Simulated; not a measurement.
# TiSn (model cell, started as rocksalt type): a soft mode frozen in

Which phase does TiSn (model cell, started as rocksalt type) fall into along its unstable mode, and how much energy does it gain?

Calculated with an electronic-structure code; DFT PBE, scalar-relativistic, plane waves, PAW.

Report form: the programs' logs are mostly left out.

The structure was built from a prototype and need not be the compound's stable phase.

**1. The starting structure**

The structure is cubic, space group Fm-3m (No. 225). Conventional cell: a = 5.601 Å, b = 5.601 Å, c = 5.601 Å, α = 90.00°, β = 90.00°, γ = 90.00°. Nearest to Ti lie 6 Sn at 2.80 Å. Sn has 6 Ti at 2.80 Å nearest. Farther neighbours are not listed.

**2. Response at finite wavevector**

The cell comes from relaxations at this level that are not shown. Stability and thermal properties need the whole zone. Linear response on a 4×4×4 q mesh gives force constants as far as a supercell of that size would.

input.yaml

```yaml
crystal:
  lattice:
    - [0.0, 2.8005900653, 2.8005900653]
    - [2.8005900653, 0.0, 2.8005900653]
    - [2.8005900653, 2.8005900653, 0.0]
  atoms:
    - { symbol: Ti, position: [0.0, 0.0, 0.0] }
    - { symbol: Sn, position: [0.5, 0.5, 0.5] }
kpoints:
  mp_grid: { grid: [12, 12, 12] }
hamiltonian:
  xc: pbe
scf:
  occupations: { method: methfessel_paxton, width: 0.15 }
output:
  eigenvalues: true
phonons:
  method: dfpt
  qmesh: [4, 4, 4]
  temperatures: { t_max: 1000, t_step: 50 }
  qpath:
    path:
      - [[0.0, 0.0, 0.0], [0.5, 0.0, 0.5], [0.625, 0.25, 0.625]]
      - [[0.375, 0.375, 0.75], [0.0, 0.0, 0.0], [0.5, 0.5, 0.5], [0.5, 0.25, 0.75], [0.5, 0.0, 0.5]]
    npoints: 10
```

Launch:

```sh
$ dft run input.yaml --threads 4 --pin off --max-ram 7168MiB --backend cpu --events-out ev --progress --plain --runs-dir out
```

The job ended after 5.8 min (4 threads of Arm Neoverse V2, shared host; peak memory 3.2 GiB).

Numbers from this step:

```yaml
volume_per_atom: 21.97 Å³
gap_on_the_k_mesh: 0 eV
sum_rule_residual_before_enforcement: 3.16e-5 eV/Å²
lowest_frequency_on_the_path: -11.35 cm⁻¹
point_group: m-3m
highest_frequency_on_the_path_or_at_a_solved_wavevector: 241.4 cm⁻¹
highest_optical_mode_at_the_zone_centre_no_lo_to_term: 241.4 cm⁻¹
lowest_optical_zone_centre_mode: 241.4 cm⁻¹
lowest_mode_on_the_q_mesh_acoustic_modes_at_gamma_apart: -11.35 cm⁻¹
```

Frequencies (cm⁻¹) solved at each irreducible wavevector; negative means imaginary. Frequencies by wavevector, by row:

```
q in reciprocal lattice units  star  mode 1  mode 2  mode 3  mode 4  mode 5  mode 6
                        0 0 0     1       0       0       0   241.4   241.4   241.4
                     0 0 0.25     8    77.5    77.5    96.5     218     218   228.1
                     0 0 -0.5     4   135.5   135.5     150   180.5   180.5   223.3
                  0 0.25 0.25     6    32.8    32.8   135.4   194.2     233     233
                  0 0.25 -0.5    24      98      99    99.2   210.3   216.1   229.5
                 0 0.25 -0.25    12      35   132.8   146.1   187.2     208   233.3
                  0 -0.5 -0.5     3   -11.3    53.9    53.9   222.8   222.8     229
              0.25 -0.5 -0.25     6    46.1    46.1   142.7   198.9     228     228
```

Interpolated from a 4×4×4 q mesh. The phonon branches at the labelled points (cm⁻¹):

```
    point  branch 1  branch 2  branch 3  branch 4  branch 5  branch 6
        Γ         0         0         0       241       241       241
  halfway        33        33       135       194       233       233
        X       -11        54        54       223       223       229
  halfway        21        70        71       218       225       229
        U        38       102       103       206       226       230
jump to K        38       102       103       206       226       230
  halfway        27       108       128       203       211       233
        Γ         0         0         0       241       241       241
  halfway        78        78        96       218       218       228
        L       136       136       150       180       180       223
  halfway        99       100       140       194       217       227
        W        46        46       143       199       228       228
  halfway        30        53       102       215       226       229
        X       -11        54        54       223       223       229
```

Symmetry leaves 8 wavevectors to solve. The lowest mode among them, the acoustic zeros apart, lies at q = (0, -0.5, -0.5) and is imaginary, 11.3i cm⁻¹, so the energy falls along it.

**3. The mode frozen in, largest atomic shift 0 Å**

The mode followed lies at q = (0, -0.5, -0.5) with frequency 11.3i cm⁻¹, the softest among the wavevectors solved. At small amplitude the distorted cell has space group no. 129 by a symmetry search on the positions. The undistorted cell that holds it gives the zero of energy on the same k mesh.

System of this step: TiSn (model cell, started as rocksalt type). The structure is cubic, space group Fm-3m (No. 225). Conventional cell: a = 5.601 Å, b = 5.601 Å, c = 5.601 Å, α = 90.00°, β = 90.00°, γ = 90.00°. Nearest to Ti lie 6 Sn at 2.80 Å. Sn has 6 Ti at 2.80 Å nearest. Farther neighbours are not listed.

input.yaml

```yaml
crystal:
  lattice:
    - [0.0, -2.8005900653, -2.8005900653]
    - [0.0, 2.8005900653, -2.8005900653]
    - [5.6011801306, 0.0, 0.0]
  atoms:
    - { symbol: Ti, position: [0.5, 0.5, 0.5] }
    - { symbol: Ti, position: [0.0, 0.0, 0.0] }
    - { symbol: Sn, position: [0.5, 0.5, 0.0] }
    - { symbol: Sn, position: [0.0, 0.0, 0.5] }
kpoints:
  mp_grid: { grid: [10, 10, 8] }
hamiltonian:
  xc: pbe
scf:
  occupations: { method: methfessel_paxton, width: 0.15 }
output:
  forces: true
  stress: true
  eigenvalues: true
```

Run time: 4 s. Hardware: 4 threads; peak memory 0.53 GiB.

Numbers from this step:

- pressure: -0.009383 GPa
- energy from the undistorted cell: 0 meV/atom

The run ends at a pressure of -0.01 GPa.

**4. The mode frozen in, largest atomic shift 0.6 Å**

The atoms are moved along the unstable eigenvector, the largest shift by 0.6 Å, with the cell fixed.

input.yaml, the sections that differ from step 3:

```yaml
crystal:
  lattice:
    - [0.0, -2.8005900653, -2.8005900653]
    - [0.0, 2.8005900653, -2.8005900653]
    - [5.6011801306, 0.0, 0.0]
  atoms:
    - { symbol: Ti, position: [0.5, 0.5, 0.3928797171] }
    - { symbol: Ti, position: [0.0, 0.0, 0.1071202829] }
    - { symbol: Sn, position: [0.5, 0.5, -0.0988223737] }
    - { symbol: Sn, position: [0.0, 0.0, 0.5988223737] }
# kpoints, hamiltonian, scf, output: as in step 3
```

It took 4.1 s on 4 threads; peak memory 0.53 GiB; 16 s of CPU time.

Numbers from this step:

| Quantity | Value |
| --- | --- |
| pressure | -4.201 GPa |
| energy from the undistorted cell | -82.63 meV/atom |

The energy, extrapolated to zero smearing, is -82.63 meV/atom against the undistorted cell.

The run ends at a pressure of -4.20 GPa, with forces up to 0.67 eV/Å.

**5. Energy along the mode, all amplitudes (two of the runs are shown above)**

An imaginary frequency means negative curvature, so the energy should fall and then rise again as anharmonic terms take over.

Numbers from this step:

```yaml
depth_at_the_lowest_point_sampled: 82.63 meV/atom
largest_atomic_shift_at_that_point: 0.6 Å
```

Energy from the parent against largest atomic shift:

```
largest atomic shift (Å)  energy from the parent (meV/atom)
                   0.000                                  0
                   0.040                             -0.015
                   0.080                             -0.019
                   0.140                             -0.003
                   0.220                              -1.61
                   0.320                              -8.50
                   0.450                              -36.2
                   0.600                              -82.6
```

Displacement at unit largest shift by atom:

```
atom  x (Å)  y (Å)  z (Å)  size
 Ti1  -1.00   0.00   0.00  1.00
 Ti2   1.00   0.00   0.00  1.00
 Sn3  -0.92   0.00   0.00  0.92
 Sn4   0.92   0.00   0.00  0.92
```

The lowest of the steps tried is the last one, at 0.6 Å, 82.6 meV/atom below the parent; the bottom of the well need not coincide with a step.

**6. Relaxing from the distorted cell**

Starting from the lowest point found, all atoms and the cell are let go, so that strain and other modes of the same symmetry can join in.

Changes to input.yaml since step 4:

```diff
@@ -20 +20,6 @@
   eigenvalues: true
+relax:
+  adjacent_minimum: "off"
+  f_tol: 0.002
+  max_steps: 120
+  cell: { stress_tol: 0.03 }
```

Elapsed: 33 s, on 4 threads; peak memory 0.57 GiB.

Relaxation path:

```
step  energy less that of the first step (eV)  largest force component (eV/Å)  pressure (GPa)  volume (Å³)
   1                                   0.0000                          0.6728           -4.20        87.86
   2                                  -0.2905                          0.3051            1.73        80.12
   3                                  -0.3321                          0.0933            0.44        80.33
   4                                  -0.3330                          0.0261           -0.19        80.79
   5                                  -0.3334                          0.0071            0.03        80.58
   6                                  -0.3334                          0.0019           -0.01        80.61
  7*                                  -0.3321                          0.0019            0.00        80.61
```

Relaxation steps marked * repeat the geometry before them on a plane-wave basis chosen anew for their cell, so energy and pressure can jump there.

The run keeps the 16 symmetry operations that it works with, so distortions that break them were not tested.

```
conventional cell, symmetrised  before  after  change
                         a (Å)   3.961  3.728  -5.9 %
                         b (Å)   3.961  3.728  -5.9 %
                         c (Å)   5.601  5.801  +3.6 %
              volume (Å³/atom)   21.97  20.15  -8.3 %
```

The atoms that moved most (Å, as changes of fractional coordinates times the final cell):

```
atom      dx     dy     dz  length
 Ti1  -0.144  0.000  0.000   0.144
 Ti2   0.144  0.000  0.000   0.144
 Sn4   0.045  0.000  0.000   0.045
 Sn3  -0.045  0.000  0.000   0.045
```

The relaxed structure:

```cif
data_structure
_symmetry_space_group_name_H-M 'P 1'
_symmetry_Int_Tables_number 1
_cell_length_a 3.7277
_cell_length_b 3.7277
_cell_length_c 5.8013
_cell_angle_alpha 90.000
_cell_angle_beta 90.000
_cell_angle_gamma 90.000
_cell_volume 80.61
loop_
_atom_site_label
_atom_site_type_symbol
_atom_site_fract_x
_atom_site_fract_y
_atom_site_fract_z
_atom_site_occupancy
Ti1 Ti 0.50000 0.50000 0.36801 1
Ti2 Ti 0.00000 0.00000 0.13199 1
Sn3 Sn 0.50000 0.50000 0.89340 1
Sn4 Sn 0.00000 0.00000 0.60660 1
```

Numbers from this step:

```yaml
pressure: -0.002285 GPa
volume_per_atom: 20.15 Å³
```

The distorted start has space group P4/nmm; the relaxation ends in P4/nmm.

**7. Modes of the new phase, k-mesh 10×10×8**

A relaxed structure may still be a saddle point, so its zone-centre modes are computed. No field response is asked, since the mesh shows no gap.

input.yaml, the sections that differ from step 6:

```yaml
crystal:
  lattice:
    - [0.0, -2.6358754473, -2.6358754473]
    - [0.0, 2.6358754473, -2.6358754473]
    - [5.8012510443, 0.0, 0.0]
  atoms:
    - { symbol: Ti, position: [0.5, 0.5, 0.3680120214] }
    - { symbol: Ti, position: [0.0, 0.0, 0.1319879786] }
    - { symbol: Sn, position: [0.5, 0.5, -0.106598562] }
    - { symbol: Sn, position: [0.0, 0.0, 0.606598562] }
output:
  eigenvalues: true
phonons:
  method: dfpt
# kpoints, hamiltonian, scf: as in step 6
# relax: removed
```

The job ended after 59 s (4 threads; peak memory 1.7 GiB).

Numbers from this step:

| Item | Value |
| --- | --- |
| sum-rule residual before enforcement | 6.55e-5 eV/Å² |
| point group | 4/mmm |
| highest optical mode at the zone centre (no LO-TO term) | 274.4 cm⁻¹ |
| lowest optical zone-centre mode | 116.2 cm⁻¹ |

Patterns of degenerate modes are one choice out of their space. Modes at Γ, with each element's share of the kinetic energy:

```
mode  frequency (cm⁻¹)  symmetry  Ti %  Sn %
   1               0.0  acoustic    29    71
   2               0.0  acoustic    29    71
   3               0.0  acoustic    29    71
   4             116.2        Eg     7    93
   5             116.2        Eg     7    93
   6             140.0       A1g    12    88
   7             164.0        Eu    71    29
   8             164.0        Eu    71    29
   9             243.5       A2u    71    29
  10             245.0        Eg    93     7
  11             245.0        Eg    93     7
  12             274.4       A1g    88    12
```

Displacements in mode 4 (116.2 cm⁻¹), the largest set to 1:
```
Ti1  0.00  0.43 -0.33
Ti2  0.00 -0.43  0.33
Sn3  0.00 -1.00  0.76
Sn4  0.00  1.00 -0.76
```

Displacements in mode 9 (243.5 cm⁻¹), the largest set to 1:
```
Ti1  1.00  0.00  0.00
Ti2  1.00  0.00  0.00
Sn3 -0.40  0.00  0.00
Sn4 -0.40  0.00  0.00
```

Before it was imposed, the acoustic sum rule was missed by 6.6e-5 eV/Å². Small misses are needed for a sound result but don't prove that mesh and cutoff are converged. The lowest optical mode is real, 116 cm⁻¹.

**8. The phases reached**

The phases reached along the modes that were followed are set side by side.

Energies are those of the first relaxation, on the mesh of the frozen mode; space group, volume and gap are those of the last relaxation. Phases, by row:

```
               mode frozen in  space group  energy from parent (meV/atom)  volume (Å³/atom)  gap on mesh (eV)  lowest zone-centre optical mode (cm⁻¹)  largest shift (Å)
                       parent        Fm-3m                              0             21.97                 0                                       –                  –
q = (0, -0.5, -0.5), 11i cm⁻¹       P4/nmm                         -165.5             20.15                 0                                   116.2              0.766
```

**9. Results**

- unstable mode of the parent: q = (0, -0.5, -0.5), 11i cm⁻¹
- depth at the lowest point sampled: 82.6 meV/atom
- largest atomic shift at that point: 0.6 Å
- space group reached (within 0.01 Å): P4/nmm
- energy gained over the parent (first relaxation, on the mesh of the frozen mode): 166 meV/atom
- volume per atom, phase reached: 20.2 Å³
- lowest optical zone-centre mode, phase reached: 116 cm⁻¹
- highest optical mode at the zone centre (no LO-TO term), phase reached: 274 cm⁻¹

What this shows: Along this mode the structure falls into P4/nmm, 166 meV/atom below the parent. At the parent's cell the well is 82.63 meV/atom deep on the steps tried, with its lowest point at a shift of 0.6 Å. That is the last step tried, so the steps alone don't bracket the bottom of the well. Relaxing atoms and cell changes the gain by +82.89 meV/atom against the lowest step (energies at zero smearing). The new phase has no imaginary mode at the zone centre of its cell; other wavevectors were not checked. Each path keeps the symmetry of its pattern, so a lower phase may lie along a pattern not tried. With no gap, or one that is small against the smearing, the frequencies hang on the k mesh and the smearing, most of all near Kohn anomalies. Spin-orbit coupling is left out, which can matter for the heavy elements here. The starting cell was built on a prototype and not taken from a measurement, so the phase need not exist.

[Logs are printed without paths, hosts, clocks, repeated set-up lines and the standing remarks that a program may print on its own settings, such as how far it seeks lower states.]

[Hosts, paths, dates, database ids (printed as entryN), source tags and the programs' standing remarks are cut or masked in the printed files.]
